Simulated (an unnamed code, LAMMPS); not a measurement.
# How settings change the result for 33Li2O-67Al2O3 (mol %) with crystalline order left by the classical run (65 atoms), part 2 of 4

Aim: see how far forces, energy, pressure and gap of 33Li2O-67Al2O3 (mol %) with crystalline order left by the classical run (65 atoms) move when the settings change, and what each change costs. A setting counts as converged where the r.m.s. difference of forces stays under 1 % of the r.m.s. force.

unnamed code; Kohn-Sham DFT, PBE, PAW (set soft_2), plane waves.

The cell: 10 Li, 20 Al and 35 O. The quench rate of 50 K/ps is many orders above laboratory rates. The starting topology of bonds comes from the classical model. Sampling is at Γ alone, for a cell whose shortest periodic width is 8 Å.

So far. Step 3 (Plane-wave single point): The r.m.s. force component of 0.83 eV/Å and the pressure of 7.3 GPa set the scale for the differences below.

## (4) Functional HSE06

HSE06 mixes in a quarter of exact exchange at short range, which counters self-interaction, at a higher cost.

This step: Kohn-Sham DFT, HSE06, PAW (set soft_2), plane waves (unnamed code).

input.yaml reads:

```yaml
crystal:
  lattice:
    - [8.27426, 0.0, 0.0]
    - [0.0, 8.27426, 0.0]
    - [0.0, 0.0, 8.27426]
  atoms:
    [... the 65 atom lines of step 3 ...]
kpoints:
  mp_grid: { grid: [1, 1, 1] }
hamiltonian:
  xc: hse06
scf:
  occupations: { method: gaussian, width: 0.025 }
output:
  forces: true
  stress: true
  populations: true
  dos:
    method: { smearing: { sigma: 0.1 } }
    de: 0.1
    projected: { site_lists: { Al: [Al], Li: [Li], O: [O] } }
  eigenvalues: true
```

Run with:

```bash
dft run input.yaml --threads 4 --pin off --max-ram 8192MiB --backend cpu --events-out ev --progress --plain --runs-dir out
```

What it wrote:

```text
Warning: output.stress: scf.convergence.dr2_threshold = 1e-7 eV (the SCF's general default) is looser than the 1.6e-9 eV advised for a printed stress (1e-10 eV for each atom of the cell: 65, of which 16 are counted). What an SCF threshold leaves in a stress goes as its square root, and in the free energy as the threshold itself, and one threshold admits the most on a small cell: [...]
Warning: output.stress: scf.exx.energy_threshold = 1e-6 eV is looser than the 1.6e-7 eV advised for a stress under a hybrid functional (1e-8 eV for each atom of the cell: 65, of which 16 are counted). Every SCF of the exchange loop can meet its threshold on dr2 while the loop round them stops early: [...]
exact exchange: scf.exx.singularity resolves to wigner_seitz, which cuts the screened interaction at the faces of the exchange supercell's Wigner-Seitz cell, so that each pair interacts once, at the shortest of its separations (the periodic images that this leaves out come, [...]
[...]
Crystal: 65 atoms, lattice volume = 566.484 Å³
Basis set: ecut = 420 eV, 11067 PW (Γ), exchange–correlation on 120×120×120 points (8 copies of the dense FFT grid, shifted against one another)
Bands: 215, of which v1, the nominal top of the filled ones, is band 150 counted from 1 (149 counted from 0)
Symmetry: 1 space group operations
[...]
k-points: 1
[...]
SCF iter   1: F=—  HF=-32742.757055 eV  |F-HF|=—  |Δ(HF+E_count)|=         —  Δρ=3.11e-3  dr2=5.80e-2  ethr=1.77e-3  ⟨swp⟩=12.0  Hψ=1236  notcnv=0
[...]
SCF iter   3: F=-32742.760638 eV  HF=-32742.758795 eV  |F-HF|=1.84e-3  |Δ(HF+E_count)|=   1.27e-3  Δρ=7.48e-4  dr2=1.66e-3  ethr=5.20e-6  ⟨swp⟩=6.0  Hψ=548  notcnv=0  defer=1
SCF 1 stopped early in 3 iterations: F = -32742.760638 eV  dr2 = 1.66e-3
[...]
Exchange kernel: α = 0.2500, screened, ω = 0.2079 Å⁻¹, Wigner–Seitz truncation, v(0) = 799.7748 eV·Å³, q-mesh 1×1×1, nearest image of the exchange supercell L = 8.27 Å, pair-density grid 40×40×40, without the augmentation charges, whose exchange is taken in its separable form (sized by the pseudopotential files, 54×54×54 at the most)
Frozen-core exchange: fock
SCF iter   1: F=—  HF=-32749.581741 eV  |F-HF|=—  |Δ(HF+E_count)|=         —  Δρ=7.39e-3  dr2=1.89e-1  ethr=5.53e-6  ⟨swp⟩=12.0  Hψ=1046  notcnv=0
[...]
SCF iter   6: F=—  HF=-32749.596934 eV  |F-HF|=—  |Δ(HF+E_count)|=   8.11e-4  Δρ=1.52e-4  dr2=1.18e-4  ethr=8.88e-9  ⟨swp⟩=6.0  Hψ=742  notcnv=0
SCF iter   7: F=-32749.596899 eV  HF=-32749.596904 eV  |F-HF|=4.98e-6  |Δ(HF+E_count)|=   3.08e-5  Δρ=1.87e-5  dr2=4.09e-6  ethr=8.88e-9  ⟨swp⟩=4.0  Hψ=516  notcnv=0
SCF 2 stopped early in 7 iterations: F = -32749.596899 eV  dr2 = 4.09e-6
  Residual-converged pass: ⟨swp⟩=3.0  Hψ=515  notcnv=0  max |occ|·‖R‖ = 5.7e-6 eV (tolerance 6.7e-6 eV)  dr2=4.04e-6  dr2_onsite=1.50e-7  max |Δocc| = 0.0e0
hybrid outer 1: dexx = +9.712e-2 eV, tail = 1.02e-4 eV
[...]
Frozen-core exchange: fock
SCF iter   1: F=—  HF=-32749.596441 eV  |F-HF|=—  |Δ(HF+E_count)|=         —  Δρ=4.53e-5  dr2=7.35e-6  ethr=1.70e-7  ⟨swp⟩=9.0  Hψ=649  notcnv=0
[...]
SCF iter   4: F=-32749.596440 eV  HF=-32749.596440 eV  |F-HF|=1.62e-9  |Δ(HF+E_count)|=   6.66e-9  Δρ=1.46e-6  dr2=5.40e-9  ethr=2.48e-11  ⟨swp⟩=3.0  Hψ=459  notcnv=0
SCF 3 converged in 4 iterations: F = -32749.596440 eV  dr2 = 5.40e-9
[...]
hybrid outer 2: dexx = +8.135e-7 eV, tail = 2.73e-8 eV, Δε = 8.42e-4 eV (about 1.44e-5 eV left of the loop's levels), ΔF = 2.17e-3 eV/Å (tail 1.51e-4)
hybrid SCF converged: 2 outer / 11 inner (+3 warm-up), last move |dexx| = 8.13e-7 eV, tail = 2.73e-8 eV
Stability not checked: this state was not tested for a lower state beside it, because the functional holds exact exchange (a hybrid, or Hartree-Fock), whose exchange loop this test does not read (fock_operator; see scf.lower_state_search)
Free energy (F): -32749.596441 eV
Frozen-core exchange: fock
[...]
Internal energy: -32749.596441 eV  (E = F + TS)
E sigma→0 (E₀):  -32749.596441 eV
Fermi energy:    8.544679 eV
[...]
Σ components = -32749.596441   (vs F -32749.596441, Δ=0.00e0)
--- Forces (eV/Å), atoms counted from 1 ---
  atom   1  Li     0.53055006    -0.04877278    -0.53263377
  atom   2  Li     0.05508514     0.40401418     0.14333445
  atom   3  Li    -0.82180849    -0.29033282     0.88552219
  atom   4  Li    -0.52748119    -0.50130259     0.38130062
[...]
atom  65  O      0.35849234    -0.22098151     0.31410959
  max |Σ_I F_I| component: 1.21e-4 eV/Å
--- Stress (GPa, compression-positive) ---
       -6.356845       1.252340       2.143031
        1.252334       3.378737      -1.207814
        2.143039      -1.207816       4.201347
  P = ⅓ Tr σ = 0.4077 GPa (4.077 kbar)
--- Band table (eV) ---
[...]
--- Löwdin populations: 65 sites ---
  site symbol       q [e]
     0     Li      2.1630
     1     Li      2.1713
     2     Li      2.1622
[...]
64      O      6.8809
  spilling = 0.008957 (of n_electrons = 300.000000)
```

The job ended after 2.7 min (4 threads of Arm Neoverse N1, shared host; peak memory 1.3 GiB; 5.9 min of CPU time).

The program notes that the exchange threshold is loose for the stress and the SCF threshold is loose for the stress.

Forces differ from the reference by 93 meV/Å r.m.s., 11 % of their size; the pressure by -6.9 GPa and the gap by +1.7 eV. It took 2.7 min and 14 cycles; the reference's time can't be set against it, since the two runs asked for unlike analyses.

Numbers from this run:

```yaml
free_energy: -32749.5964 eV
free_energy_per_atom: -503.8399 eV/atom
scf_cycles: 14
pressure: 0.4077 GPa
r_m_s_force_component: 0.827 eV/Å
longest_force: 3.41 eV/Å
fermi_energy: 8.545 eV
spacing_of_highest_filled_and_lowest_empty_level: 5.978 eV
spilling_of_the_projection: 0.008957
```

Length of the force by element and coordination:

```tsv
element	coordination	atoms	mean length of the force (eV/Å)	spread	least	most
Al	all	20	1.61	0.740	0.450	3.41
Al	4	3	1.17	0.527	0.450	1.69
Al	6	17	1.69	0.745	0.479	3.41
Li	all	10	0.855	0.341	0.432	1.63
Li	4	1	0.688	0	0.688	0.688
Li	5	4	0.974	0.161	0.822	1.24
Li	6	5	0.793	0.437	0.432	1.63
O	all	35	1.22	0.544	0.339	2.77
O	4	12	1.28	0.395	0.844	2.06
O	5	18	1.30	0.617	0.525	2.77
O	6	5	0.740	0.252	0.339	1.10
```

Löwdin charges by element and coordination (they lack the spilled electrons, 0.041 e an atom on average):

```tsv
element	coordination	atoms	mean charge (e)	spread	least	most
Al	all	20	1.30	0.0432	1.23	1.42
Al	4	3	1.37	0.0485	1.31	1.42
Al	6	17	1.28	0.024	1.23	1.33
Li	all	10	0.837	0.0148	0.815	0.863
Li	4	1	0.824	0	0.824	0.824
Li	5	4	0.84	0.0162	0.815	0.859
Li	6	5	0.837	0.0137	0.827	0.863
O	all	35	-0.903	0.0477	-1.03	-0.832
O	4	12	-0.890	0.0385	-0.966	-0.832
O	5	18	-0.911	0.0538	-1.03	-0.837
O	6	5	-0.904	0.0366	-0.953	-0.842
```

States in the cell by windows of 1 eV, zero at the Fermi level; the larger projections on atomic orbitals stand beside the total:

```tsv
from (eV)	to (eV)	total	O p	Al p
-10	-9	20.0	15.1	1.5
-9	-8	27.9	21.7	3.5
-8	-7	26.4	21.3	3.1
-7	-6	25.6	21.8	2.3
-6	-5	37.3	34.4	1.6
-5	-4	42.7	40.7	0.8
-4	-3	26.7	25.9	0.2
-3	-2	1.3	1.3	0.0
-2	2	0.0	0.0	0.0
2	3	1.1	0.1	0.1
3	4	0.9	0.0	0.1
4	5	2.0	0.1	0.2
```

Between -26 and -10 eV lie 72 more states.

The stored curve holds about 280 of the 300 electrons; the rest, give or take the few that broadening carries across the Fermi level, lie in deeper levels below its range.

The levels nearest the highest filled one (over half full), pooled over k-points and spins:

```tsv
level less the highest filled one (eV)	occupation
-0.522	2
-0.499	2
-0.372	2
-0.296	2
-0.104	2
0	2
5.98	0
7.27	0
8.90	0
9.00	0
9.29	0
9.43	0
```

## (5) Support functions high

The cell is solved in localised support functions. Besides, the program derives a nominal cutoff of 631 eV for this run, against the reference's 420.

This step: Kohn-Sham DFT, PBE, PAW (set soft_2), localised support functions (high) (unnamed code).

input.yaml: that of step 4 with these lines changed.

```diff
@@ -10,5 +10,7 @@
 hamiltonian:
-  xc: hse06
+  xc: pbe
 scf:
   occupations: { method: gaussian, width: 0.025 }
+  eigensolver: { kind: { support_functions: { accuracy: high } } }
+  max_iter: 150
 output:
```

What it wrote:

```text
Warning: scf.eigensolver.kind.support_functions: disabling space-group detection — the functions' gradient is summed over unrotated k-points, so no spatial operation reduces the k-mesh or symmetrises the density; time reversal is kept, so that k and −k are solved as one point where they differ and the mesh holds both, and exact exchange and, on two spinor components, a DFT+U term hold to it where the run has them: [...]
Warning: basis.ecutwfc = 631 eV, auto-derived: no grid that the accuracy of the support functions lays serves the files at the lower one that their records recommend; a deck with other species or settings can derive another value
settings of this run that can trade accuracy for cost: scf.eigensolver.kind.support_functions [...]
[...]
Crystal: 65 atoms, lattice volume = 566.484 Å³
Basis set: ecut = 631 eV, 20341 PW (Γ), exchange–correlation on 180×180×180 points (8 copies of the dense FFT grid, shifted against one another)
Bands: 180, of which v1, the nominal top of the filled ones, is band 150 counted from 1 (149 counted from 0)
Symmetry: 1 space group operations
k-points: 1
[...]
SCF iter   1: F=—  HF=-32741.077925 eV  |F-HF|=—  |Δ(HF+E_count)|=         —  Δρ=1.28e-1  dr2=9.39e1  ethr=1.00e-1
[...]
SCF iter  21: F=—  HF=-32743.028163 eV  |F-HF|=—  |Δ(HF+E_count)|=   4.00e-7  Δρ=1.09e-8  dr2=1.16e-12  ethr=1.00e-12  κ⁻¹=1.8e-5(r=7)
SCF iter  22: F=-32743.028163 eV  HF=-32743.028163 eV  |F-HF|=2.18e-11  |Δ(HF+E_count)|=   3.23e-7  Δρ=4.95e-9  dr2=2.07e-13  ethr=1.00e-12
SCF 1 converged in 22 iterations: F = -32743.028165 eV  dr2 = 2.07e-13
[...]
output.dos: on the support functions the solved levels are converged up to 6.631 eV from the Fermi level, so that the curves end at 6.051 eV, below the run's highest bands: a larger scf.n_extra_bands or scf.max_iter (beside forces or a stress its default or more) can extend them
SCF converged after 22 iterations
[...]
Free energy (F): -32743.028165 eV
[...]
Internal energy: -32743.028165 eV  (E = F + TS)
E sigma→0 (E₀):  -32743.028165 eV
Fermi energy:    9.013764 eV
[...]
Σ components = -32743.028165   (vs F -32743.028165, Δ=0.00e0)
--- Forces (eV/Å), atoms counted from 1 ---
  atom   1  Li     0.53975487    -0.05201795    -0.51931115
  atom   2  Li     0.06109648     0.38432014     0.12384084
  atom   3  Li    -0.71799643    -0.23741051     0.86920632
  atom   4  Li    -0.52323968    -0.45666727     0.31008598
[...]
atom  65  O      0.27080454     0.06793252     0.23356182
  max |Σ_I F_I| component: 6.32e-5 eV/Å
--- Stress (GPa, compression-positive) ---
        0.210139       1.313561       1.995883
        1.313554      10.292860      -1.245548
        1.995891      -1.245551      11.247667
  P = ⅓ Tr σ = 7.2502 GPa (72.502 kbar)
--- Band table (eV) ---
[...]
--- Löwdin populations: 65 sites ---
  site symbol       q [e]
     0     Li      2.1702
     1     Li      2.1787
     2     Li      2.1706
[...]
64      O      6.8501
  spilling = 0.008752 (of n_electrons = 300.000000)
[...]
```

Wall time 18 min (4 threads); peak memory 6.8 GiB.

The program notes that the band table was not solved further than the SCF left it and it switched symmetry off.

Keys that differ from the reference: support_functions.accuracy = "high" and scf.max_iter = 150.

Forces differ from the reference by 0.75 meV/Å r.m.s., 0.091 % of their size, well within a tolerance of 1 %; the energy by -4.2 meV/atom and the pressure by -0.031 GPa. It took 18 min and 22 cycles; the reference's time can't be set against it, since the two runs asked for unlike analyses.

## (6) RPW86 exchange with PBE correlation+rVV10

The model changes to rPW86 exchange with PBE correlation+rVV10: the semilocal functional is swapped along with the treatment of dispersion, so the differences belong to both.

This step: Kohn-Sham DFT, rPW86 exchange with PBE correlation+rVV10, PAW (set soft_2), plane waves (unnamed code).

input.yaml, the sections that differ from step 5:

```yaml
hamiltonian:
  xc: { exchange: rpw86, correlation: pbe }
  dispersion: rvv10
scf:
  occupations: { method: gaussian, width: 0.025 }
output:
  forces: true
  stress: true
  populations: true
  dos:
    method: { smearing: { sigma: 0.15 } }
    de: 0.1
    projected: { site_lists: { Al: [Al], Li: [Li], O: [O] } }
  eigenvalues: true
# crystal, kpoints: as in step 5
```

What it wrote:

```text
[...]
Crystal: 65 atoms, lattice volume = 566.484 Å³
Basis set: ecut = 420 eV, 11067 PW (Γ), exchange–correlation on 128×128×128 points (8 copies of the dense FFT grid, shifted against one another)
Bands: 215, of which v1, the nominal top of the filled ones, is band 150 counted from 1 (149 counted from 0)
Symmetry: 1 space group operations
[...]
k-points: 1
[...]
rVV10 density: all electrons in the spheres
[...]
SCF iter   1: F=—  HF=-33130.491521 eV  |F-HF|=—  |Δ(HF+E_count)|=         —  Δρ=1.42e-2  dr2=7.05e-1  ethr=1.77e-3  ⟨swp⟩=6.0  Hψ=964  notcnv=0  defer=45
[...]
SCF iter   7: F=—  HF=-33130.273943 eV  |F-HF|=—  |Δ(HF+E_count)|=   8.56e-7  Δρ=1.52e-5  dr2=1.01e-6  ethr=1.72e-9  ⟨swp⟩=2.0  Hψ=290  notcnv=0  defer=61
SCF iter   8: F=-33130.273943 eV  HF=-33130.273943 eV  |F-HF|=1.49e-8  |Δ(HF+E_count)|=   2.32e-7  Δρ=3.00e-6  dr2=4.93e-8  ethr=3.33e-11  ⟨swp⟩=17.0  Hψ=1390  notcnv=0
SCF 1 converged in 8 iterations: F = -33130.273943 eV  dr2 = 4.93e-8
[...]
SCF converged after 8 iterations
Free energy (F): -33130.273943 eV
[...]
Internal energy: -33130.273943 eV  (E = F + TS)
E sigma→0 (E₀):  -33130.273943 eV
Fermi energy:    8.842489 eV
[...]
Σ components = -33130.273943   (vs F -33130.273943, Δ=0.00e0)
--- Forces (eV/Å), atoms counted from 1 ---
  atom   1  Li     0.51179454    -0.04201023    -0.57696260
  atom   2  Li     0.06746726     0.39279572     0.11125039
  atom   3  Li    -0.68002101    -0.24727955     0.87617160
  atom   4  Li    -0.53087413    -0.40983120     0.26130030
[...]
atom  65  O      0.25604715     0.15405783     0.25825165
  max |Σ_I F_I| component: 2.37e-3 eV/Å
--- Stress (GPa, compression-positive) ---
        0.905506       1.349194       1.909897
        1.349121      10.922186      -1.295215
        1.909962      -1.295243      11.887126
  P = ⅓ Tr σ = 7.9049 GPa (79.049 kbar)
--- Band table (eV) ---
[...]
--- Löwdin populations: 65 sites ---
  site symbol       q [e]
     0     Li      2.1717
     1     Li      2.1802
     2     Li      2.1746
[...]
64      O      6.8599
  spilling = 0.008535 (of n_electrons = 300.000000)
```

Wall time 15 s (4 threads); peak memory 0.87 GiB.

Keys that differ from the reference: hamiltonian.dispersion = "rvv10", hamiltonian.xc removed, hamiltonian.xc.correlation = "pbe" and hamiltonian.xc.exchange = "rpw86".

Forces differ from the reference by 39 meV/Å r.m.s., 4.7 % of their size; the pressure by +0.62 GPa and the gap by -0.35 eV.

## (7) Functional revPBE

This functional strengthens the gradient correction of exchange, which tends to weaken binding against PBE.

This step: Kohn-Sham DFT, revPBE, PAW (set soft_2), plane waves (unnamed code).

input.yaml, the sections that differ from step 6:

```yaml
hamiltonian:
  xc: revpbe
output:
  forces: true
  stress: true
  populations: true
  dos:
    method: { smearing: { sigma: 0.1 } }
    de: 0.1
    projected: { site_lists: { Al: [Al], Li: [Li], O: [O] } }
  eigenvalues: true
# crystal, kpoints, scf: as in step 6
```

What it wrote:

```text
[...]
Crystal: 65 atoms, lattice volume = 566.484 Å³
Basis set: ecut = 420 eV, 11067 PW (Γ), exchange–correlation on 120×120×120 points (8 copies of the dense FFT grid, shifted against one another)
Bands: 215, of which v1, the nominal top of the filled ones, is band 150 counted from 1 (149 counted from 0)
Symmetry: 1 space group operations
[...]
k-points: 1
[...]
SCF iter   1: F=—  HF=-32831.789987 eV  |F-HF|=—  |Δ(HF+E_count)|=         —  Δρ=4.94e-3  dr2=1.47e-1  ethr=1.77e-3  ⟨swp⟩=6.0  Hψ=964  notcnv=0  defer=47
[...]
SCF iter   8: F=—  HF=-32831.766755 eV  |F-HF|=—  |Δ(HF+E_count)|=   2.06e-6  Δρ=1.17e-5  dr2=5.78e-7  ethr=2.29e-9  ⟨swp⟩=2.0  Hψ=263  notcnv=0  defer=61
SCF iter   9: F=-32831.766756 eV  HF=-32831.766756 eV  |F-HF|=2.57e-8  |Δ(HF+E_count)|=   1.14e-6  Δρ=3.13e-6  dr2=4.03e-8  ethr=3.33e-11  ⟨swp⟩=21.0  Hψ=1412  notcnv=0
SCF 1 converged in 9 iterations: F = -32831.766756 eV  dr2 = 4.03e-8
[...]
SCF converged after 9 iterations
Free energy (F): -32831.766756 eV
[...]
Internal energy: -32831.766756 eV  (E = F + TS)
E sigma→0 (E₀):  -32831.766756 eV
Fermi energy:    9.219747 eV
[...]
Σ components = -32831.766756   (vs F -32831.766756, Δ=0.00e0)
--- Forces (eV/Å), atoms counted from 1 ---
  atom   1  Li     0.56174599    -0.05559990    -0.50874942
  atom   2  Li     0.07142470     0.38195768     0.11830404
  atom   3  Li    -0.68058055    -0.21904293     0.88251384
  atom   4  Li    -0.53763971    -0.43855757     0.28201518
[...]
atom  65  O      0.24980222     0.13539655     0.20162086
  max |Σ_I F_I| component: 9.53e-5 eV/Å
--- Stress (GPa, compression-positive) ---
        3.749311       1.351709       1.994876
        1.351701      14.032311      -1.252973
        1.994886      -1.252977      15.026374
  P = ⅓ Tr σ = 10.9360 GPa (109.360 kbar)
--- Band table (eV) ---
[...]
--- Löwdin populations: 65 sites ---
  site symbol       q [e]
     0     Li      2.1674
     1     Li      2.1758
     2     Li      2.1672
[...]
64      O      6.8587
  spilling = 0.008646 (of n_electrons = 300.000000)
```

Wall time 8.6 s (4 threads); peak memory 0.69 GiB; 31 s of CPU time.

Forces differ from the reference by 31 meV/Å r.m.s., 3.8 % of their size; the pressure by +3.7 GPa and the gap by +0.17 eV.

(Continued in part 3 of 4.)

[Logs are printed without paths, hosts, clocks, repeated set-up lines and the standing remarks that a program may print on its own settings, such as how far it seeks lower states.]

[Hosts, paths, dates, database ids (printed as entryN), source tags and the programs' standing remarks are cut or masked in the printed files.]
